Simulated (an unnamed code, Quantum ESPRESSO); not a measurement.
# 1T-PdS2, layer by layer, part 4 of 8

What does each added layer of 1T-PdS2 bring in screening, and what does it do to the gap?

Quantum ESPRESSO 7.5; plane-wave DFT, PBE, GBRV ultrasoft pseudopotentials; geometry by the unnamed code with PAW datasets.

So far. Step 6 (Potential by pp.x, 1 layer): The slope in the vacuum is 0.100 eV/Å for an applied 0.10 V/Å, as it should be. Step 7 (Bands along a path, 1 layer: no field): Along this path the valence top lies at Γ and the conduction bottom between Γ and M.

**9. Relaxation with the unnamed code, 2 layers**

Level of this step: plane-wave DFT, PBE-D3(BJ), unnamed-code PAW (unnamed code).

System of this step: 1T-PdS2, 2 layers, AA stacking. The cell holds 6 atoms: 4 S and 2 Pd. Its edges and angles: a = 3.550 Å, b = 3.550 Å, c = 24.657 Å, α = 90.0°, β = 90.0°, γ = 120.0°. It derives from PdS2. Vacuum lies along c.

Input file input.yaml:

```yaml
crystal:
  lattice:
    - [3.55, 0.0, 0.0]
    - [-1.775, 3.0743901834, 0.0]
    - [0.0, 0.0, 24.6565264451]
  atoms:
    - { symbol: S, position: [0.6666666667, 0.3333333333, 0.3447363123] }
    - { symbol: Pd, position: [0.0, 0.0, 0.3889084552] }
    - { symbol: S, position: [0.3333333333, 0.6666666667, 0.4330805982] }
    - { symbol: S, position: [0.6666666667, 0.3333333333, 0.5669194018] }
    - { symbol: Pd, position: [0.0, 0.0, 0.6110915448] }
    - { symbol: S, position: [0.3333333333, 0.6666666667, 0.6552636877] }
kpoints:
  mp_grid: { grid: [12, 12, 1] }
hamiltonian:
  xc: pbe
  dispersion: d3bj
scf:
  occupations: { method: fermi_dirac, width: 0.05 }
  convergence: { dr2_threshold: 1.0e-08 }
efield:
  axis: 3
  dipole_correction: true
  ramp_position: 0.97
  ramp_width: 0.04
relax:
  f_tol: 0.01
  cell: { fix: [c, alpha, beta] }
output:
  write_potential: true
  write_density: true
  volumetric_format: npy
```

Started as:

```sh
$ dft run input.yaml --threads 4 --pin off --max-ram 8192MiB --backend cpu --events-out ev --progress --plain --runs-dir out
```

Numbers of over 12 decimals in the logs are rounded to 6 here.

Log:

```text
[...]
Crystal: 6 atoms, lattice volume = 269.103 Å³
Basis set: ecut = 420 eV, 5189 PW (Γ), exchange–correlation on 48×48×360 points (8 copies of the dense FFT grid, shifted against one another)
Bands: 36, of which v1, the nominal top of the filled ones, is band 30 counted from 1 (29 counted from 0)
Symmetry: 6 space group operations
k-points: 19 of 144 (time reversal used)
[...]
SCF iter   1: F=—  HF=-17556.348842 eV  |F-HF|=—  |Δ(HF+E_count)|=         —  Δρ=2.90e-3  dr2=1.61e-2  ethr=1.77e-3  p=-0.000 e·Å  D=-3.48e-6 V/Å  ΔV_dip=0.00 eV  dr2_dipole=2.89e-7  V_vac-E_F(+/−)=5.70/5.70 eV  ⟨swp⟩=11.0  Hψ=3963  notcnv=0
[...]
SCF iter  10: F=-17556.346521 eV  HF=-17556.346521 eV  |F-HF|=4.69e-10  |Δ(HF+E_count)|=   2.75e-8  Δρ=8.00e-7  dr2=3.20e-9  ethr=1.67e-11  p=0.000 e·Å  D=1.61e-6 V/Å  ΔV_dip=-0.00 eV  dr2_dipole=1.84e-10  V_vac-E_F(+/−)=5.47/5.47 eV  ⟨swp⟩=8.0  Hψ=5195  notcnv=0
SCF 1 converged in 10 iterations: F = -17556.346521 eV  dr2 = 3.20e-9
[...]
relax step   1: F+E_penalty+E_count = -17556.34652091 eV  Δ(F+E_penalty+E_count) = +0.000e0 eV  max|allowed force component| = 1.774e0 eV/Å  Δτ_max = 0.0000 Å  P = +3.871 GPa  Ω = 269.103 Å³  fix = [c, alpha, beta]  reactions: c +3.990 GPa  (10 SCF iters, accepted)
Crystal: 6 atoms, lattice volume = 265.509 Å³
Basis set: ecut = 420 eV, 5177 PW (Γ), exchange–correlation on 48×48×360 points (8 copies of the dense FFT grid, shifted against one another)
[...]
SCF iter  11: F=-17556.876089 eV  HF=-17556.876089 eV  |F-HF|=1.06e-9  |Δ(HF+E_count)|=   4.35e-9  Δρ=8.53e-7  dr2=2.06e-9  ethr=1.67e-11  p=0.000 e·Å  D=7.39e-7 V/Å  ΔV_dip=-0.00 eV  dr2_dipole=2.80e-11  V_vac-E_F(+/−)=5.56/5.56 eV  ⟨swp⟩=7.9  Hψ=5066  notcnv=0
SCF 2 converged in 11 iterations: F = -17556.876089 eV  dr2 = 2.06e-9
[...]
relax step   2: F+E_penalty+E_count = -17556.87608884 eV  Δ(F+E_penalty+E_count) = -5.296e-1 eV  max|allowed force component| = 2.040e-1 eV/Å  Δτ_max = 0.1943 Å  P = +0.107 GPa  Ω = 265.509 Å³  energy of the carried Pulay correction = +2.924e-4 eV  fix = [c, alpha, beta]  reactions: c +0.054 GPa  (11 SCF iters, accepted)
Crystal: 6 atoms, lattice volume = 263.298 Å³
Basis set: ecut = 420 eV, 5141 PW (Γ), exchange–correlation on 48×48×360 points (8 copies of the dense FFT grid, shifted against one another)
[...]
SCF iter  13: F=-17556.931260 eV  HF=-17556.931260 eV  |F-HF|=1.24e-10  |Δ(HF+E_count)|=   2.56e-9  Δρ=6.10e-7  dr2=1.52e-9  ethr=1.67e-11  p=-0.000 e·Å  D=-1.21e-6 V/Å  ΔV_dip=0.00 eV  dr2_dipole=5.25e-12  V_vac-E_F(+/−)=5.47/5.47 eV  ⟨swp⟩=8.9  Hψ=4479  notcnv=0
SCF 3 converged in 13 iterations: F = -17556.931260 eV  dr2 = 1.52e-9
relax step   3: F+E_penalty+E_count = -17556.93126049 eV  Δ(F+E_penalty+E_count) = -5.517e-2 eV  max|allowed force component| = 1.385e-1 eV/Å  Δτ_max = 0.1942 Å  P = +0.025 GPa  Ω = 263.298 Å³  energy of the carried Pulay correction = +4.742e-4 eV  fix = [c, alpha, beta]  reactions: c -0.374 GPa  (13 SCF iters, accepted)
[...]
relax step   4: F+E_penalty+E_count = -17556.97232153 eV  Δ(F+E_penalty+E_count) = -4.106e-2 eV  max|allowed force component| = 6.909e-2 eV/Å  Δτ_max = 0.1950 Å  P = +0.057 GPa  Ω = 265.243 Å³  energy of the carried Pulay correction = +3.141e-4 eV  fix = [c, alpha, beta]  reactions: c -0.207 GPa  (10 SCF iters, accepted)
[...]
relax step   5: F+E_penalty+E_count = -17556.96689491 eV  Δ(F+E_penalty+E_count) = +5.427e-3 eV  max|allowed force component| = 1.012e-1 eV/Å  Δτ_max = 0.1145 Å  P = +0.054 GPa  Ω = 268.345 Å³  energy of the carried Pulay correction = +6.136e-5 eV  fix = [c, alpha, beta]  (8 SCF iters, rejected (line search))
[...]
relax step   6: F+E_penalty+E_count = -17556.97559690 eV  Δ(F+E_penalty+E_count) = -3.275e-3 eV  max|allowed force component| = 2.979e-2 eV/Å  Δτ_max = 0.0434 Å  P = -0.078 GPa  Ω = 268.290 Å³  energy of the carried Pulay correction = +6.582e-5 eV  fix = [c, alpha, beta]  reactions: c -0.040 GPa  (8 SCF iters, accepted)
[...]
relax step   7: F+E_penalty+E_count = -17556.97612012 eV  Δ(F+E_penalty+E_count) = -5.232e-4 eV  max|allowed force component| = 4.967e-3 eV/Å  Δτ_max = 0.0105 Å  P = -0.000 GPa  Ω = 267.689 Å³  energy of the carried Pulay correction = +1.146e-4 eV  fix = [c, alpha, beta]  reactions: c -0.005 GPa  (6 SCF iters, accepted)
[...]
SCF iter   3: F=-17556.976009 eV  HF=-17556.976009 eV  |F-HF|=4.52e-9  |Δ(HF+E_count)|=   4.68e-9  Δρ=1.00e-6  dr2=9.17e-9  ethr=1.67e-11  p=-0.000 e·Å  D=-6.80e-7 V/Å  ΔV_dip=0.00 eV  dr2_dipole=8.11e-14  V_vac-E_F(+/−)=5.39/5.39 eV  ⟨swp⟩=11.5  Hψ=5263  notcnv=0
SCF 8 converged in 3 iterations: F = -17556.976009 eV  dr2 = 9.17e-9
relax step   8: F+E_penalty+E_count = -17556.97600873 eV  Δ(F+E_penalty+E_count) = +1.114e-4 eV  max|allowed force component| = 5.022e-3 eV/Å  Δτ_max = 0.0000 Å  P = -0.002 GPa  Ω = 267.689 Å³  fix = [c, alpha, beta]  reactions: c -0.007 GPa  stress off target by 1.31e-3 GPa on what of the cell is left free  SCF on the basis re-selected at this cell (its energy is not comparable with the rows above)  (3 SCF iters)
basis re-selected at this cell: Δ(F+E_penalty+E_count) = +1.114e-4 eV, ΔP = -0.001 GPa vs the last step (what re-selecting the basis moved, of the pressure what is left beyond the Pulay correction that the steps carried, after the strain that the cell walked since its last selection, with what the two solves' SCF thresholds leave and, on support functions, any second-order correction that the steps lacked; it is no m [...]
SCF converged after 3 iterations
Free energy (F): -17556.976009 eV
[...]
Internal energy: -17556.964015 eV  (E = F + TS)
E sigma→0 (E₀):  -17556.970012 eV
Entropy (-TS):   -0.011994 eV (-1.999 meV/atom)
Fermi energy:    0.962169 eV
Dipole field:    D = -0.000001 V/Å  (p = -0.000001 e·Å, saw-weighted, corrected)
Work function:   Φ+ = 5.3945 eV   Φ− = 5.3945 eV
[...]
--- Forces (eV/Å), atoms counted from 1 ---
  atom   1  S     -0.00000000     0.00000000    -0.00018683
  atom   2  Pd     0.00000000    -0.00000000    -0.00120751
  atom   3  S     -0.00000000     0.00000000     0.00499639
  atom   4  S      0.00000000     0.00000000    -0.00502127
  atom   5  Pd     0.00000000     0.00000000     0.00124281
  atom   6  S     -0.00000000    -0.00000000     0.00017828
  max |Σ_I F_I| component: 1.87e-6 eV/Å
--- Stress (GPa, compression-positive) ---
        0.001307       0.000000       0.000000
        0.000000       0.001307       0.000000
        0.000000       0.000000      -0.007121
  P = ⅓ Tr σ = -0.0015 GPa (-0.015 kbar)
--- Band table (eV; the first three rows and the last of 19) ---
  k-point 0: bands = [... 26 lower, -0.4224, -0.0131, -0.0131, 0.8665, 2.1588, 2.1588, 2.7166, 2.7166, ... 2 higher]
  k-point 1: bands = [... 26 lower, -0.4302, -0.1360, -0.0090, 0.9663, 1.9320, 2.0550, 2.3744, 2.6591, ... 2 higher]
  k-point 2: bands = [... 26 lower, -0.5247, -0.2165, -0.0649, 0.4725, 1.6221, 1.8655, 1.9866, 2.5452, ... 2 higher]
  k-point 18: bands = [... 26 lower, -1.4346, -1.4346, -0.8823, -0.8823, 1.1117, 1.1117, 2.3094, 2.3094, ... 2 higher]
--- Relaxed structure (7 steps of the walk, 6 accepted, 1 SCFs on fresh bases) ---
[...]
cell:  # Å, volume = 267.6887 Å³
    - [3.540656, 0, 0]
    - [-1.770328, 3.066298, 0]
    - [0, 0, 24.6565264451]
  atoms:
    - { symbol: S, position: [0.666667, 0.333333, 0.356486] }
    - { symbol: Pd, position: [4.76587474463345e-18, 0, 0.407450] }
    - { symbol: S, position: [0.333333, 0.666667, 0.457103] }
    - { symbol: S, position: [0.666667, 0.333333, 0.542897] }
    - { symbol: Pd, position: [-4.765889134572851e-18, 0, 0.592550] }
    - { symbol: S, position: [0.333333, 0.666667, 0.643514] }
```

Elapsed: 23 s, on 4 threads of Intel Xeon Platinum 8559C (Emerald Rapids), shared host; peak memory 0.78 GiB; 86 s of CPU time.

Relaxation path:

```csv
step,energy less that of the first step (eV),largest force component (eV/Å),pressure (GPa),volume (Å³)
1,0.0000,1.7741,3.87,269.10
2,-0.5296,0.2040,0.11,265.51
3,-0.5847,0.1385,0.02,263.30
4,-0.6258,0.0691,0.06,265.24
5,-0.6204,0.1012,0.05,268.35
6,-0.6291,0.0298,-0.08,268.29
7,-0.6296,0.0050,0.00,267.69
8*,-0.6295,0.0050,0.00,267.69
```

Relaxation steps marked * repeat the geometry before them on a plane-wave basis chosen anew for their cell, so energy and pressure can jump there. Relaxation step 5 was tried and not accepted.

```csv
cell as run,before,after,change
a (Å),3.550,3.541,-0.3 %
b (Å),3.550,3.541,-0.3 %
```

The atoms that moved most (Å, along periodic axes as changes of fractional coordinates times the final cell, across vacuum about the mean position):

```csv
atom,dx,dy,dz,length
S3,0.000,0.000,0.592,0.592
S4,0.000,0.000,-0.592,0.592
Pd5,0.000,0.000,-0.457,0.457
Pd2,0.000,0.000,0.457,0.457
S6,0.000,0.000,-0.290,0.290
S1,0.000,0.000,0.290,0.290
```

Final coordinates:

```cif
data_structure
_symmetry_space_group_name_H-M 'P 1'
_symmetry_Int_Tables_number 1
_cell_length_a 3.5407
_cell_length_b 3.5407
_cell_length_c 24.6565
_cell_angle_alpha 90.000
_cell_angle_beta 90.000
_cell_angle_gamma 120.000
_cell_volume 267.69
loop_
_atom_site_label
_atom_site_type_symbol
_atom_site_fract_x
_atom_site_fract_y
_atom_site_fract_z
_atom_site_occupancy
S1 S 0.66667 0.33333 0.35649 1
Pd2 Pd 0.00000 0.00000 0.40745 1
S3 S 0.33333 0.66667 0.45710 1
S4 S 0.66667 0.33333 0.54290 1
Pd5 Pd 0.00000 0.00000 0.59255 1
S6 S 0.33333 0.66667 0.64351 1
```

This step gave:

```
free energy                     : -17556.9760 eV
energy at zero smearing         : -17556.9700 eV
smearing term TS                : 0.01199 eV
Fermi energy                    : 0.9622 eV
gap by band count               : 0.05876 eV
work function of the upper face : 5.394 eV
work function of the lower face : 5.394 eV
dipole along the normal         : -1.50e-6 e·Å
```

**10. SCF with pw.x, 2 layers: no field**

Level of this step: plane-wave DFT, PBE, GBRV ultrasoft pseudopotentials (Quantum ESPRESSO 7.5).

Input file n2.f0.in:

```
&control
  prefix = 'n2.f0'
  outdir = './out'
  pseudo_dir = './pseudo'
  calculation = 'scf'
  tprnfor = .true.
  tefield = .true.
  dipfield = .true.
/
&system
  ibrav = 0
  nat = 6
  ntyp = 2
  ecutwfc = 40
  ecutrho = 200
  occupations = 'smearing'
  smearing = 'fd'
  degauss = 0.004
  edir = 3
  emaxpos = 0.97
  eopreg = 0.04
  eamp = 0.0
  nbnd = 32
/
&electrons
  conv_thr = 1e-09
  mixing_beta = 0.4
  electron_maxstep = 120
  mixing_mode = 'plain'
/
ATOMIC_SPECIES
  S   32.0600  s_pbe_v1.4.uspp.F.UPF
  Pd  106.4200  pd_pbe_v1.4.uspp.F.UPF
CELL_PARAMETERS angstrom
  3.54065618638359 -0.00000000000000 0.00000000000000
  -1.77032809319180 3.06629820347472 -0.00000000000000
  0.00000000000000 -0.00000000000000 24.65652644510000
ATOMIC_POSITIONS crystal
  S   0.666666666667 0.333333333333 0.356486113196
  Pd  0.000000000000 -0.000000000000 0.407450179021
  S   0.333333333333 0.666666666667 0.457102779456
  S   0.666666666667 0.333333333333 0.542897277247
  Pd  -0.000000000000 0.000000000000 0.592549764995
  S   0.333333333333 0.666666666667 0.643513886085
K_POINTS automatic
  12 12 1 0 0 0
```

Started as:

```sh
$ OMP_NUM_THREADS=1 mpirun -n 4 pw.x -nk 4 -in n2.f0.in > n2.f0.out
```

Log:

```text
[banner, memory and clock lines left out]
Program PWSCF v.7.5 starts
[...]
number of electrons       =        56.00
     number of Kohn-Sham states=           32
     kinetic-energy cutoff     =      40.0000  Ry
     charge density cutoff     =     200.0000  Ry
[...]
number of k points=    74  Fermi-Dirac smearing, width (Ry)=  0.0040
[...]
Dense  grid:    85961 G-vectors     FFT dimensions: (  32,  32, 216)
[...]
negative rho (up, down):  1.601E-01 0.000E+00
[...]
Starting wfcs are   40 randomized atomic wfcs
[...]
negative rho (up, down):  1.589E-01 0.000E+00
[...]
estimated scf accuracy    <       6.91202057 Ry
[...]
negative rho (up, down):  1.628E-01 0.000E+00
[...]
estimated scf accuracy    <       6.00716178 Ry
[...]
negative rho (up, down):  1.634E-01 0.000E+00
[...]
estimated scf accuracy    <       1.16001335 Ry
[...]
negative rho (up, down):  1.654E-01 0.000E+00
[...]
estimated scf accuracy    <       0.09967206 Ry
[...]
negative rho (up, down):  1.660E-01 0.000E+00
[...]
estimated scf accuracy    <       0.05335541 Ry
[...]
negative rho (up, down):  1.668E-01 0.000E+00
[...]
estimated scf accuracy    <       0.41228187 Ry
[...]
negative rho (up, down):  1.674E-01 0.000E+00
[...]
estimated scf accuracy    <       0.00831014 Ry
[...]
negative rho (up, down):  1.677E-01 0.000E+00
[...]
estimated scf accuracy    <       0.00094383 Ry
[...]
negative rho (up, down):  1.679E-01 0.000E+00
[...]
estimated scf accuracy    <       0.00021729 Ry
[...]
negative rho (up, down):  1.679E-01 0.000E+00
[...]
estimated scf accuracy    <       0.00007660 Ry
[...]
negative rho (up, down):  1.680E-01 0.000E+00
[...]
estimated scf accuracy    <       0.00002244 Ry
[...]
negative rho (up, down):  1.680E-01 0.000E+00
[...]
estimated scf accuracy    <       0.00000308 Ry
[...]
negative rho (up, down):  1.680E-01 0.000E+00
[...]
estimated scf accuracy    <       0.00000011 Ry
[...]
negative rho (up, down):  1.680E-01 0.000E+00
[...]
estimated scf accuracy    <       0.00000007 Ry
[...]
negative rho (up, down):  1.680E-01 0.000E+00
[...]
estimated scf accuracy    <       0.00000003 Ry
[...]
negative rho (up, down):  1.680E-01 0.000E+00
[...]
estimated scf accuracy    <       0.00000003 Ry
[...]
negative rho (up, down):  1.680E-01 0.000E+00
[...]
Total length         44.7303 bohr
[...]
estimated scf accuracy    <          9.6E-09 Ry
[...]
negative rho (up, down):  1.680E-01 0.000E+00
[...]
Computed dipole along edir(3) :
        Dipole               -0.0000 Ry au,         -0.0001 Debye
        Dipole field         -0.0000 Ry au,
        Potential amp.        0.0000 Ry
        Total length         44.7303 bohr
[...]
the Fermi energy is     0.8423 ev
!    total energy              =    -493.85843507 Ry
     estimated scf accuracy    <          3.8E-10 Ry
     smearing contrib. (-TS)   =      -0.00105112 Ry
     internal energy E=F+TS    =    -493.85738395 Ry
[...]
one-electron contribution =   -3556.84213135 Ry
     hartree contribution      =    1789.97610889 Ry
     xc contribution           =     -96.27189008 Ry
     ewald contribution        =    1369.28052858 Ry
     electric field correction =       0.00000000 Ry
     convergence has been achieved in  18 iterations
     negative rho (up, down):  1.680E-01 0.000E+00
[...]
Total force =     0.011456     Total SCF correction =     0.000048
[...]
```

Numbers from this step:

```
free energy                          : -6719.2863 eV
energy at zero smearing              : -6719.2792 eV
Fermi energy                         : 0.8423 eV
dipole along the normal              : -2.08e-5 e·Å
valence top, on the run's zero       : 0.8562 eV
conduction bottom, on the run's zero : 0.9102 eV
gap by band count                    : 0.05396 eV
```

**11. Potential by pp.x, 2 layers**

Input file n2.f0.pot.in:

```
&inputpp
  prefix = 'n2.f0'
  outdir = './out'
  filplot = 'n2.f0.pot.dat'
  plot_num = 11
/
```

Started as:

```sh
$ OMP_NUM_THREADS=1 mpirun -n 4 pp.x -in n2.f0.pot.in > n2.f0.pot.out
```

Numbers from this step:

* slope of the potential above: 1.95e-5 eV/Å
* upper vacuum line continued to the top atoms, over the valence top: 5.385 eV
* slope of the potential below: -1.37e-5 eV/Å
* lower vacuum line continued to the bottom atoms, over the valence top: 5.384 eV
* vacuum level at the upper face over the valence top of the mesh: 5.385 eV
* vacuum level at the lower face over the valence top of the mesh: 5.384 eV

**12. Ground state, 2 layers: field 0.1 V/Å**

n2.f1.in, as its differences from the input of step 10:

```diff
@@ -1,3 +1,3 @@
 &control
-  prefix = 'n2.f0'
+  prefix = 'n2.f1'
   outdir = './out'
@@ -21,3 +21,3 @@
   eopreg = 0.04
-  eamp = 0.0
+  eamp = 0.00194469
   nbnd = 32
@@ -29,2 +29,3 @@
   mixing_mode = 'plain'
+  startingpot = 'file'
 /
```

Started as:

```sh
$ cp -r out/n2.f0.save out/n2.f1.save
$ OMP_NUM_THREADS=1 mpirun -n 4 pw.x -nk 4 -in n2.f1.in > n2.f1.out
```

Log:

```text
[banner, memory and clock lines left out]
Program PWSCF v.7.5 starts
[...]
number of electrons       =        56.00
     number of Kohn-Sham states=           32
     kinetic-energy cutoff     =      40.0000  Ry
     charge density cutoff     =     200.0000  Ry
[...]
number of k points=    74  Fermi-Dirac smearing, width (Ry)=  0.0040
[...]
Dense  grid:    85961 G-vectors     FFT dimensions: (  32,  32, 216)
[...]
The initial density is read from file :
[...]
negative rho (up, down):  1.680E-01 0.000E+00
[...]
Starting wfcs are   40 randomized atomic wfcs
[...]
negative rho (up, down):  1.680E-01 0.000E+00
[...]
estimated scf accuracy    <       0.12457519 Ry
[...]
negative rho (up, down):  1.680E-01 0.000E+00
[...]
estimated scf accuracy    <      42.70782723 Ry
[...]
negative rho (up, down):  1.680E-01 0.000E+00
[...]
estimated scf accuracy    <       0.05188766 Ry
[...]
negative rho (up, down):  1.680E-01 0.000E+00
[...]
estimated scf accuracy    <       0.01369557 Ry
[...]
negative rho (up, down):  1.680E-01 0.000E+00
[...]
estimated scf accuracy    <       0.00973768 Ry
[...]
negative rho (up, down):  1.680E-01 0.000E+00
[...]
estimated scf accuracy    <       0.00672745 Ry
[...]
negative rho (up, down):  1.680E-01 0.000E+00
[...]
estimated scf accuracy    <       0.00321841 Ry
[...]
negative rho (up, down):  1.680E-01 0.000E+00
[...]
estimated scf accuracy    <       0.00185863 Ry
[...]
negative rho (up, down):  1.680E-01 0.000E+00
[...]
estimated scf accuracy    <       0.00085133 Ry
[...]
negative rho (up, down):  1.680E-01 0.000E+00
[...]
estimated scf accuracy    <       0.00035457 Ry
[...]
negative rho (up, down):  1.680E-01 0.000E+00
[...]
estimated scf accuracy    <       0.00000501 Ry
[...]
negative rho (up, down):  1.680E-01 0.000E+00
[...]
estimated scf accuracy    <       0.00000081 Ry
[...]
negative rho (up, down):  1.680E-01 0.000E+00
[...]
estimated scf accuracy    <       0.00000066 Ry
[...]
negative rho (up, down):  1.680E-01 0.000E+00
[...]
estimated scf accuracy    <       0.00000034 Ry
[...]
negative rho (up, down):  1.680E-01 0.000E+00
[...]
estimated scf accuracy    <          5.5E-09 Ry
[...]
negative rho (up, down):  1.680E-01 0.000E+00
[...]
estimated scf accuracy    <          1.7E-09 Ry
[...]
negative rho (up, down):  1.680E-01 0.000E+00
[...]
Computed dipole along edir(3) :
        Dipole                0.1019 Ry au,          0.2590 Debye
        Dipole field          0.0007 Ry au,
        E field amplitude [Ha a.u.]:  1.9447E-03
        Potential amp.        0.1106 Ry
        Total length         44.7303 bohr
[...]
the Fermi energy is     0.8576 ev
!    total energy              =    -493.85863342 Ry
     estimated scf accuracy    <          5.3E-10 Ry
     smearing contrib. (-TS)   =      -0.00105136 Ry
     internal energy E=F+TS    =    -493.85758205 Ry
[...]
one-electron contribution =   -3556.84078637 Ry
     hartree contribution      =    1789.97486252 Ry
     xc contribution           =     -96.27186266 Ry
     ewald contribution        =    1369.28052858 Ry
     electric field correction =      -0.00032412 Ry
     convergence has been achieved in  17 iterations
     negative rho (up, down):  1.680E-01 0.000E+00
[...]
Total force =     0.011467     Total SCF correction =     0.000089
[...]
```

This step gave:

```
free energy                          : -6719.2890 eV
energy at zero smearing              : -6719.2819 eV
Fermi energy                         : 0.8576 eV
dipole along the normal              : 0.05392 e·Å
valence top, on the run's zero       : 0.8715 eV
conduction bottom, on the run's zero : 0.9255 eV
gap by band count                    : 0.05395 eV
```

**13. Electrostatic potential, 2 layers**

Input file n2.f1.pot.in:

```
&inputpp
  prefix = 'n2.f1'
  outdir = './out'
  filplot = 'n2.f1.pot.dat'
  plot_num = 11
/
```

Started as:

```sh
$ OMP_NUM_THREADS=1 mpirun -n 4 pp.x -in n2.f1.pot.in > n2.f1.pot.out
```

This step gave:

* slope of the potential above: 0.1000 eV/Å
* upper vacuum line continued to the top atoms, over the valence top: 5.289 eV
* slope of the potential below: 0.09998 eV/Å
* lower vacuum line continued to the bottom atoms, over the valence top: 5.481 eV

The slope in the vacuum is 0.100 eV/Å for an applied 0.10 V/Å, as it should be.

[end of part 4 of 8]

[Logs are printed without paths, hosts, clocks, repeated set-up lines and the standing remarks that a program may print on its own settings, such as how far it seeks lower states.]

[Hosts, paths, dates, database ids (printed as entryN), source tags and the programs' standing remarks are cut or masked in the printed files.]

[Maps of the electrostatic potential energy from the unnamed code leave out the sawtooth potential of an applied field or a dipole correction, so their vacuum need not be flat; planar profiles and work functions include it.]
